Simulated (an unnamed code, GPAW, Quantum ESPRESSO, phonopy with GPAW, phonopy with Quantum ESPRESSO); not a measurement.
**NaHf (Pm-3m): zone-centre modes from displaced atoms**

Aim: the zone-centre modes of NaHf (Pm-3m) from the forces on displaced atoms, in more than one program.

Calculated with the unnamed code; DFT LDA, scalar-relativistic, plane waves, PAW (first level).

The structure was built from a prototype and need not be the compound's stable phase.

### 1. The structure

The structure is cubic, space group Pm-3m (No. 221). The conventional cell has a = 3.833 Å, b = 3.833 Å, c = 3.833 Å, α = 90.00°, β = 90.00°, γ = 90.00°. Nearest to Hf lie 8 Na at 3.32 Å. Na has 8 Hf at 3.32 Å nearest. Farther neighbours are not listed.

As a file:

```cif
data_structure
_symmetry_space_group_name_H-M 'P 1'
_symmetry_Int_Tables_number 1
_cell_length_a 3.8335
_cell_length_b 3.8335
_cell_length_c 3.8335
_cell_angle_alpha 90.000
_cell_angle_beta 90.000
_cell_angle_gamma 90.000
_cell_volume 56.34
loop_
_atom_site_label
_atom_site_type_symbol
_atom_site_fract_x
_atom_site_fract_y
_atom_site_fract_z
_atom_site_occupancy
Hf1 Hf 0.00000 0.00000 0.00000 1
Na2 Na 0.50000 0.50000 0.50000 1
```

### 2. A probe with smearing

A cheap run with smearing and empty bands tells whether the crystal has a gap, which sets the smearing width and the k meshes later on.

input.yaml reads:

```yaml
crystal:
  lattice:
    - [3.83347616, 0.0, 0.0]
    - [0.0, 3.83347616, 0.0]
    - [0.0, 0.0, 3.83347616]
  atoms:
    - { symbol: Hf, position: [0.0, 0.0, 0.0] }
    - { symbol: Na, position: [0.5, 0.5, 0.5] }
kpoints:
  mp_grid: { grid: [6, 6, 6] }
hamiltonian:
  xc: lda
scf:
  occupations: { method: gaussian, width: 0.1 }
output:
  forces: true
  stress: true
  eigenvalues: true
```

The run is started by

```bash
dft run input.yaml --threads 2 --pin off --max-ram 5120MiB --backend cpu --events-out ev --progress --plain --runs-dir out
```

Numbers of over 12 decimals in the logs are rounded to 6 here.

The log of the run:

```text
Engine: dft, aarch64-unknown-linux-gnu
Pseudopotentials: kind: paw
Pseudopotential: Hf, paw, valence charge 26, recommended cutoff 420 eV (normal), Hf.paw
Pseudopotential: Na, paw, valence charge 9, recommended cutoff 420 eV (normal), Na.paw
Functional definition: SPW92
  exchange = slater_x
  correlation = pw_c
Crystal: 2 atoms, lattice volume = 56.335 Å³
Basis set: ecut = 420 eV, 1141 PW (Γ)
Bands: 22, of which v1, the nominal top of the filled ones, is band 18 counted from 1 (17 counted from 0)
Symmetry: 48 space group operations
Space group: Pm-3m (ITA 221), of the structure as read, at distance tolerance 3.8e-5 Å
k-points: 20 of 216
Non-local potential: Hf, projectors of the file, l = 0: 3, l = 1: 2, l = 2: 2, l = 3: 3
Non-local potential: Na, projectors of the file, l = 0: 3, l = 1: 2, l = 2: 1
PAW form: soft (Blöchl's): semilocal exchange-correlation on the pseudo side does not see the compensation charge
[...]
E_ewald      = -4738.822316
  E_core_change = 2.598133  (= ΣΔE_core)
  E_smearing   = -0.012380  (= −TS)
  E_closure    = -0.000000  (closes the sum)
  Σ components = -16940.852782   (vs F -16940.852782, Δ=0.00e0)
--- Forces (eV/Å), atoms counted from 1 ---
  atom   1  Hf     0.00000000    -0.00000000     0.00000000
  atom   2  Na     0.00000000     0.00000000    -0.00000000
  max |Σ_I F_I| component: 7.42e-29 eV/Å
--- Stress (GPa, compression-positive) ---
       -8.458794      -0.000000       0.000000
       -0.000000      -8.458794       0.000000
        0.000000       0.000000      -8.458794
  P = ⅓ Tr σ = -8.4588 GPa (-84.588 kbar)
--- Band table (eV; the first three rows and the last of 20) ---
  k-point 0: bands = [... 14 lower, -4.4468, 3.4625, 8.0388, 8.0388, 10.8857, 10.8857, 10.8857, 14.4972]
  k-point 1: bands = [... 14 lower, -4.4464, 3.7988, 8.1159, 8.1421, 10.5218, 10.5218, 10.9223, 13.1767]
  k-point 2: bands = [... 14 lower, -4.4454, 4.6891, 7.8978, 8.3687, 9.9726, 9.9726, 10.9972, 11.9226]
  k-point 19: bands = [... 14 lower, -4.4510, 7.9716, 7.9716, 7.9716, 11.5053, 11.5053, 11.5053, 11.8944]
[key lines of the parts left out:]
SCF converged after 8 iterations
Free energy (F): -16940.852782 eV
Fermi energy:    8.638022 eV
```

Elapsed: 1.1 s, on 2 threads of Arm Neoverse V1, shared host; peak memory 0.42 GiB; 1.8 s of CPU time.

Numbers from this step:

| Quantity | Value |
| --- | --- |
| pressure | -8.459 GPa |
| volume per atom | 28.17 Å³ |
| gap on the k-mesh | 0 eV |

No gap opens on this mesh, so smearing is kept; the start stands at -8.5 GPa.

### 3. Rough relaxation

The start is far from rest, so a first relaxation with loose thresholds takes it most of the way.

input.yaml: that of step 2 with these lines changed.

```diff
@@ -18 +18,6 @@
   eigenvalues: true
+relax:
+  adjacent_minimum: "off"
+  f_tol: 0.05
+  max_steps: 80
+  cell: { stress_tol: 0.5 }
```

The log of the run:

```text
[...]
Crystal: 2 atoms, lattice volume = 56.335 Å³
Basis set: ecut = 420 eV, 1141 PW (Γ)
Bands: 22, of which v1, the nominal top of the filled ones, is band 18 counted from 1 (17 counted from 0)
Symmetry: 48 space group operations
[...]
k-points: 20 of 216
[...]
SCF iter   1: F=—  HF=-16940.881701 eV  |F-HF|=—  |Δ(HF+E_count)|=         —  Δρ=9.81e-3  dr2=7.66e-2  ethr=1.77e-3  ⟨swp⟩=4.3  Hψ=1597  notcnv=0
[...]
SCF iter   8: F=-16940.852782 eV  HF=-16940.852782 eV  |F-HF|=2.44e-8  |Δ(HF+E_count)|=   6.20e-8  Δρ=6.62e-6  dr2=3.07e-8  ethr=2.86e-10  ⟨swp⟩=4.4  Hψ=1624  notcnv=0
SCF 1 converged in 8 iterations: F = -16940.852782 eV  dr2 = 3.07e-8
[...]
--- Stress (GPa, compression-positive) ---
       -0.417183       0.000000       0.000000
        0.000000      -0.417183       0.000000
        0.000000       0.000000      -0.417183
  P = ⅓ Tr σ = -0.4172 GPa (-4.172 kbar)
--- Band table (eV; the first three rows and the last of 20) ---
  k-point 0: bands = [... 14 lower, -0.4384, 6.1276, 11.0504, 11.0504, 15.1293, 15.1293, 15.1293, 19.3192]
  k-point 1: bands = [... 14 lower, -0.4373, 6.5546, 11.1972, 11.2208, 14.5913, 14.5913, 15.1874, 17.9527]
  k-point 2: bands = [... 14 lower, -0.4347, 7.6502, 11.2009, 11.5265, 13.8086, 13.8086, 15.3077, 16.6416]
  k-point 19: bands = [... 14 lower, -0.4479, 11.0597, 11.0597, 11.0597, 15.7577, 15.7577, 15.7577, 16.6234]
--- Relaxed structure (4 steps of the walk, 4 accepted, 1 SCFs on fresh bases) ---
  F+E_penalty+E_count = -16941.29255410 eV   max|allowed force component| = 3.090e-30 eV/Å   (the final SCF, on the basis selected at the relaxed cell)
  cell:  # Å, volume = 43.4366 Å³
    - [3.515216, 0, 0]
    - [0, 3.515216, 0]
    - [0, 0, 3.515216]
  atoms:
    - { symbol: Hf, position: [0, 0, 0] }
    - { symbol: Na, position: [0.5, 0.5, 0.5] }
[key lines of the parts left out:]
SCF converged after 6 iterations
Free energy (F): -16941.292554 eV
Fermi energy:    11.938506 eV
```

Elapsed: 5 s, on 2 threads; peak memory 0.44 GiB; 9.1 s of CPU time.

The steps of the relaxation:

```
step  energy less that of the first step (eV)  largest force component (eV/Å)  pressure (GPa)  volume (Å³)
   1                                   0.0000                          0.0000           -8.46        56.33
   2                                  -0.3461                          0.0000           -5.10        48.49
   3                                  -0.4290                          0.0000            2.39        41.41
   4                                  -0.4407                          0.0000           -0.41        43.44
  5*                                  -0.4398                          0.0000           -0.42        43.44
```

Relaxation steps marked * repeat the geometry before them on a plane-wave basis chosen anew for their cell, so energy and pressure can jump there.

Forces are held to the 48 operations that the run works with; a distortion that breaks them can't arise in this run.

```
conventional cell, symmetrised  before  after   change
                         a (Å)   3.833  3.515   -8.3 %
                         b (Å)   3.833  3.515   -8.3 %
                         c (Å)   3.833  3.515   -8.3 %
              volume (Å³/atom)   28.17  21.72  -22.9 %
```

The relaxed structure:

```cif
data_structure
_symmetry_space_group_name_H-M 'P 1'
_symmetry_Int_Tables_number 1
_cell_length_a 3.5152
_cell_length_b 3.5152
_cell_length_c 3.5152
_cell_angle_alpha 90.000
_cell_angle_beta 90.000
_cell_angle_gamma 90.000
_cell_volume 43.44
loop_
_atom_site_label
_atom_site_type_symbol
_atom_site_fract_x
_atom_site_fract_y
_atom_site_fract_z
_atom_site_occupancy
Hf1 Hf 0.00000 0.00000 0.00000 1
Na2 Na 0.50000 0.50000 0.50000 1
```

Numbers from this step:

```
pressure        : -0.4172 GPa
volume per atom : 21.72 Å³
```

### 4. Relaxing the cell and atoms

Harmonic phonons need atoms free of forces, and the cell at zero pressure is wanted, so the reference level first brings cell and atoms to rest.

input.yaml, the sections that differ from step 3:

```yaml
crystal:
  lattice:
    - [3.5152162858, 0.0, 0.0]
    - [0.0, 3.5152162858, 0.0]
    - [0.0, 0.0, 3.5152162858]
  atoms:
    - { symbol: Hf, position: [0.0, 0.0, 0.0] }
    - { symbol: Na, position: [0.5, 0.5, 0.5] }
kpoints:
  mp_grid: { grid: [10, 10, 10] }
relax:
  adjacent_minimum: "off"
  f_tol: 0.005
  max_steps: 80
  cell: { stress_tol: 0.05 }
# hamiltonian, scf, output: as in step 3
```

The log of the run:

```text
[...]
Crystal: 2 atoms, lattice volume = 43.437 Å³
Basis set: ecut = 420 eV, 847 PW (Γ)
Bands: 22, of which v1, the nominal top of the filled ones, is band 18 counted from 1 (17 counted from 0)
Symmetry: 48 space group operations
[...]
k-points: 56 of 1000
[...]
SCF iter   1: F=—  HF=-16941.291925 eV  |F-HF|=—  |Δ(HF+E_count)|=         —  Δρ=9.90e-3  dr2=3.45e-2  ethr=1.77e-3  ⟨swp⟩=4.5  Hψ=4542  notcnv=0
[...]
SCF iter   8: F=-16941.277368 eV  HF=-16941.277368 eV  |F-HF|=1.62e-8  |Δ(HF+E_count)|=   1.89e-7  Δρ=9.72e-6  dr2=3.35e-8  ethr=2.86e-10  ⟨swp⟩=5.1  Hψ=4781  notcnv=0
SCF 1 converged in 8 iterations: F = -16941.277368 eV  dr2 = 3.35e-8
[...]
relax step   1: F+E_penalty+E_count = -16941.27736797 eV  Δ(F+E_penalty+E_count) = +0.000e0 eV  max|allowed force component| = 2.695e-29 eV/Å  Δτ_max = 0.0000 Å  P = -0.254 GPa  Ω = 43.437 Å³  (8 SCF iters, dr2 threshold 1.00e-7 eV, accepted)
[...]
relax step   2: F+E_penalty+E_count = -16941.27754327 eV  Δ(F+E_penalty+E_count) = -1.753e-4 eV  max|allowed force component| = 7.100e-30 eV/Å  Δτ_max = 0.0000 Å  P = +0.050 GPa  Ω = 43.193 Å³  energy of the carried Pulay correction = +1.976e-5 eV  (4 SCF iters, dr2 threshold 1.61e-7 eV, accepted)
[...]
relax step   4: F+E_penalty+E_count = -16941.27752568 eV  Δ(F+E_penalty+E_count) = -3.041e-6 eV  max|allowed force component| = 6.771e-30 eV/Å  Δτ_max = 0.0000 Å  P = -0.000 GPa  Ω = 43.234 Å³  energy of the carried Pulay correction = -3.310e-6 eV  (4 SCF iters, dr2 threshold 6.43e-9 eV, accepted)
[...]
relax step   5: F+E_penalty+E_count = -16941.27752770 eV  Δ(F+E_penalty+E_count) = -2.015e-6 eV  max|allowed force component| = 6.048e-30 eV/Å  Δτ_max = 0.0000 Å  P = -0.000 GPa  Ω = 43.234 Å³  stress off target by 4.06e-4 GPa  SCF on the basis re-selected at this cell (its energy is not comparable with the rows above)  (5 SCF iters)
basis re-selected at this cell: Δ(F+E_penalty+E_count) = -2.015e-6 eV, ΔP = -0.000 GPa vs the last step (what re-selecting the basis moved, of the pressure what is left beyond the Pulay correction that the steps carried, after the strain that the cell walked since its last selection, with what the two solves' SCF thresholds leave and, on support functions, any second-order correction that the steps lacked; it is no m [...]
SCF converged after 5 iterations
Free energy (F): -16941.277528 eV
[...]
Internal energy: -16941.268005 eV  (E = F + TS)
E sigma→0 (E₀):  -16941.272766 eV
Entropy (-TS):   -0.009523 eV (-4.762 meV/atom)
Fermi energy:    12.041322 eV
[...]
--- Stress (GPa, compression-positive) ---
       -0.000406      -0.000000       0.000000
       -0.000000      -0.000406       0.000000
        0.000000       0.000000      -0.000406
  P = ⅓ Tr σ = -0.0004 GPa (-0.004 kbar)
--- Band table (eV; the first three rows and the last of 56) ---
  k-point 0: bands = [... 14 lower, -0.3697, 6.1823, 11.1049, 11.1049, 15.2072, 15.2072, 15.2072, 19.4174]
  k-point 1: bands = [... 14 lower, -0.3693, 6.3402, 11.1601, 11.1776, 14.9817, 14.9817, 15.2294, 18.7942]
  k-point 2: bands = [... 14 lower, -0.3681, 6.7905, 11.3116, 11.3252, 14.4936, 14.4936, 15.2884, 17.6852]
  k-point 55: bands = [... 14 lower, -0.3793, 11.1189, 11.1189, 11.1189, 15.8433, 15.8433, 15.8433, 16.7098]
--- Relaxed structure (3 steps of the walk, 3 accepted, 2 SCFs on fresh bases) ---
[...]
cell:  # Å, volume = 43.2335 Å³
    - [3.509729, 0, 0]
    - [0, 3.509729, 0.0]
    - [0, 0.0, 3.509729]
  atoms:
    - { symbol: Hf, position: [0, 0, 0] }
    - { symbol: Na, position: [0.5, 0.5, 0.5] }
```

Run time: 7.7 s. Hardware: 2 threads; peak memory 0.49 GiB; 14 s of CPU time.

The steps of the relaxation:

```
step  energy less that of the first step (eV)  largest force component (eV/Å)  pressure (GPa)  volume (Å³)
   1                                   0.0000                          0.0000           -0.25        43.44
   2                                  -0.0002                          0.0000            0.05        43.19
  3*                                  -0.0002                          0.0000            0.05        43.19
   4                                  -0.0002                          0.0000            0.00        43.23
  5*                                  -0.0002                          0.0000            0.00        43.23
```

Relaxation steps marked * repeat the geometry before them on a plane-wave basis chosen anew for their cell, so energy and pressure can jump there.

Forces are held to the 48 operations that the run works with; a distortion that breaks them can't arise in this run.

```
conventional cell, symmetrised  before  after  change
                         a (Å)   3.515  3.510  -0.2 %
                         b (Å)   3.515  3.510  -0.2 %
                         c (Å)   3.515  3.510  -0.2 %
              volume (Å³/atom)   21.72  21.62  -0.5 %
```

The relaxed structure:

```cif
data_structure
_symmetry_space_group_name_H-M 'P 1'
_symmetry_Int_Tables_number 1
_cell_length_a 3.5097
_cell_length_b 3.5097
_cell_length_c 3.5097
_cell_angle_alpha 90.000
_cell_angle_beta 90.000
_cell_angle_gamma 90.000
_cell_volume 43.23
loop_
_atom_site_label
_atom_site_type_symbol
_atom_site_fract_x
_atom_site_fract_y
_atom_site_fract_z
_atom_site_occupancy
Hf1 Hf 0.00000 0.00000 0.00000 1
Na2 Na 0.50000 0.50000 0.50000 1
```

Numbers from this step:

| Item | Value |
| --- | --- |
| pressure | -4.06e-4 GPa |
| volume per atom | 21.62 Å³ |

### 5. Tight relaxation

Linear response wants forces and stress near zero, so the relaxation is tightened. Mesh or smearing change with it, which can move the cell a little.

input.yaml, the sections that differ from step 4:

```yaml
crystal:
  lattice:
    - [3.509728992, 0.0, 0.0]
    - [0.0, 3.509728992, 0.0]
    - [0.0, 0.0, 3.509728992]
  atoms:
    - { symbol: Hf, position: [0.0, 0.0, 0.0] }
    - { symbol: Na, position: [0.5, 0.5, 0.5] }
scf:
  occupations: { method: methfessel_paxton, width: 0.15 }
relax:
  adjacent_minimum: "off"
  f_tol: 0.001
  max_steps: 60
  cell: { stress_tol: 0.01 }
# kpoints, hamiltonian, output: as in step 4
```

The log of the run:

```text
[...]
Crystal: 2 atoms, lattice volume = 43.234 Å³
Basis set: ecut = 420 eV, 847 PW (Γ)
Bands: 22, of which v1, the nominal top of the filled ones, is band 18 counted from 1 (17 counted from 0)
Symmetry: 48 space group operations
[...]
k-points: 56 of 1000
[...]
SCF iter   1: F=—  HF=-16941.286828 eV  |F-HF|=—  |Δ(HF+E_count)|=         —  Δρ=9.98e-3  dr2=3.47e-2  ethr=1.77e-3  ⟨swp⟩=4.2  Hψ=4457  notcnv=0
[...]
SCF iter   8: F=-16941.272218 eV  HF=-16941.272218 eV  |F-HF|=1.29e-8  |Δ(HF+E_count)|=   1.93e-7  S|Δr|=    0.00e0  Δρ=9.51e-6  dr2=3.23e-8  ethr=2.86e-10  ⟨swp⟩=4.9  Hψ=4773  notcnv=0
SCF 1 converged in 8 iterations: F = -16941.272218 eV  dr2 = 3.23e-8
[...]
relax step   1: F+E_penalty+E_count = -16941.27221811 eV  Δ(F+E_penalty+E_count) = +0.000e0 eV  max|allowed force component| = 1.857e-29 eV/Å  Δτ_max = 0.0000 Å  P = -0.029 GPa  Ω = 43.234 Å³  (8 SCF iters, dr2 threshold 1.00e-7 eV, accepted)
[...]
relax step   2: F+E_penalty+E_count = -16941.27222223 eV  Δ(F+E_penalty+E_count) = -4.128e-6 eV  max|allowed force component| = 3.550e-29 eV/Å  Δτ_max = 0.0000 Å  P = +0.006 GPa  Ω = 43.206 Å³  energy of the carried Pulay correction = +2.237e-6 eV  (5 SCF iters, dr2 threshold 2.04e-9 eV, accepted)
[...]
relax step   3: F+E_penalty+E_count = -16941.27222223 eV  Δ(F+E_penalty+E_count) = -2.910e-11 eV  max|allowed force component| = 2.176e-29 eV/Å  Δτ_max = 0.0000 Å  P = +0.006 GPa  Ω = 43.206 Å³  stress off target by 6.05e-3 GPa  SCF on the basis re-selected at this cell (its energy is not comparable with the rows above)  (6 SCF iters)
[...]
SCF converged after 6 iterations
Stability not checked: this state was not tested for a lower state beside it, because cold or Methfessel-Paxton smearing, or corrected tetrahedra, fill the levels in a way that the test cannot read (fill_not_monotonic; see scf.lower_state_search)
Free energy (F): -16941.272222 eV
[...]
Internal energy: -16941.273021 eV  (E = F + TS)
E sigma→0 (E₀):  -16941.272422 eV
Entropy (-TS):   0.000798 eV (0.399 meV/atom)
Fermi energy:    12.052759 eV
[...]
--- Stress (GPa, compression-positive) ---
        0.006049       0.000000       0.000000
       -0.000000       0.006049       0.000000
        0.000000       0.000000       0.006049
  P = ⅓ Tr σ = 0.0060 GPa (0.060 kbar)
--- Band table (eV; the first three rows and the last of 56) ---
  k-point 0: bands = [... 14 lower, -0.3571, 6.1902, 11.1143, 11.1143, 15.2200, 15.2200, 15.2200, 19.4307]
  k-point 1: bands = [... 14 lower, -0.3566, 6.3481, 11.1695, 11.1871, 14.9943, 14.9943, 15.2422, 18.8075]
  k-point 2: bands = [... 14 lower, -0.3555, 6.7987, 11.3212, 11.3348, 14.5056, 14.5056, 15.3013, 17.6986]
  k-point 55: bands = [... 14 lower, -0.3667, 11.1279, 11.1279, 11.1279, 15.8558, 15.8558, 15.8558, 16.7247]
--- Relaxed structure (2 steps of the walk, 2 accepted, 1 SCFs on fresh bases) ---
[...]
cell:  # Å, volume = 43.2063 Å³
    - [3.508991, 0.0, 0]
    - [0.0, 3.508991, 0.0]
    - [0, 0.0, 3.508991]
  atoms:
    - { symbol: Hf, position: [0, 0, 0] }
    - { symbol: Na, position: [0.500000, 0.500000, 0.500000] }
```

It took 4.9 s on 2 threads; peak memory 0.48 GiB; 9.2 s of CPU time.

Little changed from the start: no atom moved by 0.005 Å and no cell edge by 0.1 %.

Worked out from the results:

* pressure: 0.006049 GPa
* volume per atom: 21.60 Å³

The pressure is down to 0.006 GPa, small enough for phonons.

(Continued in part 2 of 2.)

[Host names and launcher messages were left out of these logs when they were recorded.]

[Logs are printed without paths, hosts, clocks, repeated set-up lines and the standing remarks that a program may print on its own settings, such as how far it seeks lower states.]

[Hosts, paths, dates, database ids (printed as entryN), source tags and the programs' standing remarks are cut or masked in the printed files.]

[This study's Quantum ESPRESSO runs used version 7.5.]
